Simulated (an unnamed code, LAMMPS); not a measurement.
# Molecular dynamics of amorphous trans-polyacetylene (as short chains C16H20) at 250 K (72 atoms), part 4 of 4

Aim: follow amorphous trans-polyacetylene (as short chains C16H20) at 250 K (72 atoms) for a short time with forces from DFT, then look at structure and electrons in the last frame.

unnamed code; Kohn-Sham DFT, r2SCAN+D3(BJ), PAW (set soft_2), plane waves.

The cell: 32 C and 40 H. The network of contacts between molecules at the start is that of the classical potential that made the cell. The density was typed from a rule of thumb and may lie off the real one at this temperature.

So far. Step 4 (Dynamics at 250 K): Over the second half of 50 fs the temperature averages 277 K with swings of 16 K r.m.s. From first frame to last H has the largest mean square displacement, 0.14 Å² at the end; the farthest move is 0.75 Å. The run spans 0.05 ps, too short for its means to be equilibrium values.

## 7. A run with a doubtful setting

A doubtful change is made on purpose, to see how the program answers.

This step: Kohn-Sham DFT, r2SCAN+D3(BJ), PAW (set soft_2), localised support functions (low) (unnamed code).

File input.yaml:

```yaml
crystal:
  lattice:
    - [8.68621, 0.0, 0.0]
    - [0.0, 8.68621, 0.0]
    - [0.0, 0.0, 8.68621]
  atoms:
    [... the 72 atom lines of step 6 ...]
kpoints:
  mp_grid: { grid: [2, 2, 2] }
hamiltonian:
  xc: r2scan
  dispersion: d3bj
scf:
  occupations: { method: gaussian, width: 0.05 }
  eigensolver: { kind: { support_functions: { accuracy: low } } }
  max_iter: 50
  mixing: { beta: 1.0, preconditioner: none, ndim: 1 }
output:
  forces: true
```

On the command line:

```
$ dft run input.yaml --threads 4 --pin off --max-ram 8192MiB --backend cpu --events-out ev --progress --plain --runs-dir out
```

Numbers of over 12 decimals in the logs are rounded to 6 here.

What it wrote:

```text
Warning: scf.eigensolver.kind.support_functions: disabling space-group detection — the functions' gradient is summed over unrotated k-points, so no spatial operation reduces the k-mesh or symmetrises the density; time reversal is kept, so that k and −k are solved as one point where they differ and the mesh holds both, and exact exchange and, on two spinor components, a DFT+U term hold to it where the run has them: [...]
Warning: the engine holds no damping parameters fitted to this dispersion correction and functional, so the run takes those fitted to r2scan beside the three-body term, which d3bj leaves out (hamiltonian.dispersion, under Limitations)
settings of this run that can trade accuracy for cost: scf.eigensolver.kind.support_functions; scf.eigensolver.kind.support_functions.accuracy: low [...]
Engine: dft, x86_64-unknown-linux-gnu
Pseudopotentials: kind: paw
Pseudopotential: C, paw, valence charge 4, recommended cutoff 500 eV (meta_gga), C.paw
Pseudopotential: H, paw, valence charge 1, recommended cutoff 500 eV (meta_gga), H.paw
Functional definition: r2SCAN
  parameter k0 = 0.174
  parameter k1 = 0.065
  parameter a1 = 4.9479
  exchange = r2scan_x(k0 = k0, k1 = k1, a1 = a1)
  correlation = r2scan_c
Crystal: 72 atoms, lattice volume = 655.377 Å³
Basis set: ecut = 500 eV, 16663 PW (Γ), exchange–correlation on 192×192×192 points (27 copies of the dense FFT grid, shifted against one another)
Bands: 101, of which v1, the nominal top of the filled ones, is band 84 counted from 1 (83 counted from 0)
Symmetry: 1 space group operations
k-points: 8
Non-local potential: C, projectors of the file, l = 0: 2, l = 1: 2, l = 2: 1
Non-local potential: H, projectors of the file, l = 0: 2, l = 1: 1
PAW form: soft (Blöchl's): semilocal exchange-correlation on the pseudo side does not see the compensation charge
PAW frozen core: C, regenerated for the run's functional (the file was generated under x = pbe(κ = 0.804, μ = 0.219515), c = pbe(β = 0.066725))
PAW one-centre angular grid: C, 302 points (default); XC on 239 of its mesh's 2573 points in the sphere
PAW one-centre angular grid: H, 302 points (default); XC on 160 Gauss nodes
Initial density: superposition of atomic densities (chi_scale 0.1, normalization cell, long waves kept (reshape's long-wave potential 0.15 eV rms))
Initial wavefunctions: pseudopotential atomic-orbital guess
Eigensolver: Support functions (low, 48×48×48 points, laid for a spacing of at most 0.235599 Å, radius 3.318083 Å, 2 sites without an atom, 2 species' potentials softened for the grid, 2 wholly corrected for its errors in the mean over positions, 0 with the egg-box correction, energy correction by stochastic trace)
Functional: x = r2scan, c = r2scan; τ floored in thin density (d = 2e-4 eV/Å³)
SCF iter   1: F=—  HF=-8695.790160 eV  |F-HF|=—  |Δ(HF+E_count)|=         —  Δρ=1.20e-1  dr2=1.11e2  dr2_τ=1.82e1  ethr=1.00e-1
SCF iter   2: F=—  HF=-8718.601842 eV  |F-HF|=—  |Δ(HF+E_count)|=    2.28e1  Δρ=1.27e-1  dr2=1.50e2  dr2_τ=1.09e1  ethr=6.58e-2
SCF iter   3: F=—  HF=-8765.260363 eV  |F-HF|=—  |Δ(HF+E_count)|=    4.67e1  Δρ=1.41e-1  dr2=2.14e2  dr2_τ=1.18e1  ethr=6.58e-2
SCF iter   4: F=—  HF=-8814.231495 eV  |F-HF|=—  |Δ(HF+E_count)|=    4.90e1  Δρ=1.74e-1  dr2=5.45e2  dr2_τ=1.69e1  ethr=6.58e-2
SCF iter   5: F=—  HF=-9838.517815 eV  |F-HF|=—  |Δ(HF+E_count)|=    1.02e3  Δρ=3.84e-1  dr2=5.64e3  dr2_τ=9.30e1  ethr=6.58e-2
SCF iter   6: F=—  HF=-19364.014100 eV  |F-HF|=—  |Δ(HF+E_count)|=    9.53e3  Δρ=7.71e-1  dr2=2.86e4  dr2_τ=5.92e2  ethr=6.58e-2
SCF iter   7: F=—  HF=-34528.951075 eV  |F-HF|=—  |Δ(HF+E_count)|=    1.52e4  Δρ=9.02e-1  dr2=4.24e4  dr2_τ=8.59e2  ethr=6.58e-2
SCF iter   8: F=—  HF=-32341.083624 eV  |F-HF|=—  |Δ(HF+E_count)|=    2.19e3  Δρ=8.87e-1  dr2=4.07e4  dr2_τ=7.30e2  ethr=6.58e-2
WARN: SCF iteration 8: the Harris–Foulkes energy stands at -3.2341e4 eV, against -8695.7902 eV at iteration 1 (that of least residual so far), and has stood under the runaway watch's bar for 3 iterations running; the SCF is not ended for it (`scf.max_iter` in the input reference has the rule and what to try)
SCF iter   9: F=—  HF=-36780.895368 eV  |F-HF|=—  |Δ(HF+E_count)|=         —  Δρ=1.11e0  dr2=5.10e4  dr2_τ=1.34e3  ethr=6.58e-2
SCF iter  10: F=—  HF=-46459.970849 eV  |F-HF|=—  |Δ(HF+E_count)|=    9.68e3  Δρ=1.31e0  dr2=6.43e4  dr2_τ=2.06e3  ethr=6.58e-2
[...]
SCF iter  47: F=—  HF=-25640.512144 eV  |F-HF|=—  |Δ(HF+E_count)|=    1.41e3  Δρ=6.99e-1  dr2=2.99e4  dr2_τ=3.14e2  ethr=6.58e-2
SCF iter  48: F=—  HF=-24971.752561 eV  |F-HF|=—  |Δ(HF+E_count)|=    6.69e2  Δρ=7.10e-1  dr2=2.99e4  dr2_τ=3.46e2  ethr=6.58e-2
SCF iter  49: F=—  HF=-25591.727621 eV  |F-HF|=—  |Δ(HF+E_count)|=    6.20e2  Δρ=7.11e-1  dr2=2.99e4  dr2_τ=3.49e2  ethr=6.58e-2
SCF iter  50: F=—  HF=-25416.040325 eV  |F-HF|=—  |Δ(HF+E_count)|=    1.76e2  Δρ=7.15e-1  dr2=3.11e4  dr2_τ=3.54e2  ethr=6.58e-2
Error: did not converge after 50 iterations: dr2 = 3.11e4 (threshold 1.44e-5), under the density mixer `anderson`, which `scf.mixing.algorithm: auto` chose by the deck's other keys (type `scf.mixing.algorithm: anderson` to keep it); the budget ended with the energy collapsed (the SCF ran away): [...]
```

The job ended after 71 s (4 threads of Intel Xeon 6975P-C (Granite Rapids), shared host; peak memory 1.8 GiB).

Residual by cycle:

cycle, log10 residual and a bar from the least value:
```
        1        2.0 
        5        3.8 ##################
       10        4.8 ##############################
       14        4.8 ##############################
       19        4.8 ##############################
       23        4.7 ############################
       28        4.8 ##############################
       32        4.9 ##############################
       37        4.8 ##############################
       41        4.6 ############################
       46        4.5 ##########################
       50        4.5 ##########################
```

No converged result was reached; the numbers in the log don't describe the system.

After 50 cycles the residual stands at 31100, against 51700 at cycle 26 and a least value of 111. The cap of 50 cycles in the input ended the loop.

The program's message: “Error: did not converge after 50 iterations: dr2 = 3.11e4 (threshold 1.44e-5), under the density mixer `anderson`, which `scf.mixing.algorithm: auto` chose by the deck's other keys (type `scf.mixing.a …”

The fault in the input: mixing far too strong (support_functions.accuracy = "low", scf.mixing.beta = 1.0, scf.mixing.ndim = 1 and scf.mixing.preconditioner = "none"). The fix is to take out the scf.mixing keys.

## 8. What came out

| Property | Result |
| --- | --- |
| mean temperature, second half | 277 K |
| temperature swing, second half | 16.37 K |
| free energy per atom | -120.7031 eV/atom |
| pressure | -1.064 GPa |
| r.m.s. force component | 0.8427 eV/Å |
| gap (highest filled to lowest empty level) | 1.32 eV |
| wall time of the 4 DFT runs | 7.7 min |

Over the second half of 50 fs the temperature averages 277 K with swings of 16 K r.m.s. The run spans 0.05 ps, too short for its means to be equilibrium values. Counting bonds as in the table, 88 % of C atoms have 3 and all H atoms have 1 bonded neighbour. The highest filled and lowest empty levels differ by 1.32 eV (on the run's k-points); a semilocal functional tends to put such gaps too low. It is the spacing of short capped chains, not of the long polymer. In a disordered cell it changes from sample to sample, and tail or defect levels can set it.

Caveats: The network of contacts between molecules at the start is that of the classical potential that made the cell; DFT moved the atoms only locally, and no bond changed. The dynamics ran on a 1×1×1 mesh and the single point on 2×2×2, so their forces and energies differ by that too. The pressure of a single frame lacks the kinetic term, about 0.42 GPa here.

[Logs are printed without paths, hosts, clocks, repeated set-up lines and the standing remarks that a program may print on its own settings, such as how far it seeks lower states.]

[Hosts, paths, dates, database ids (printed as entryN), source tags and the programs' standing remarks are cut or masked in the printed files.]
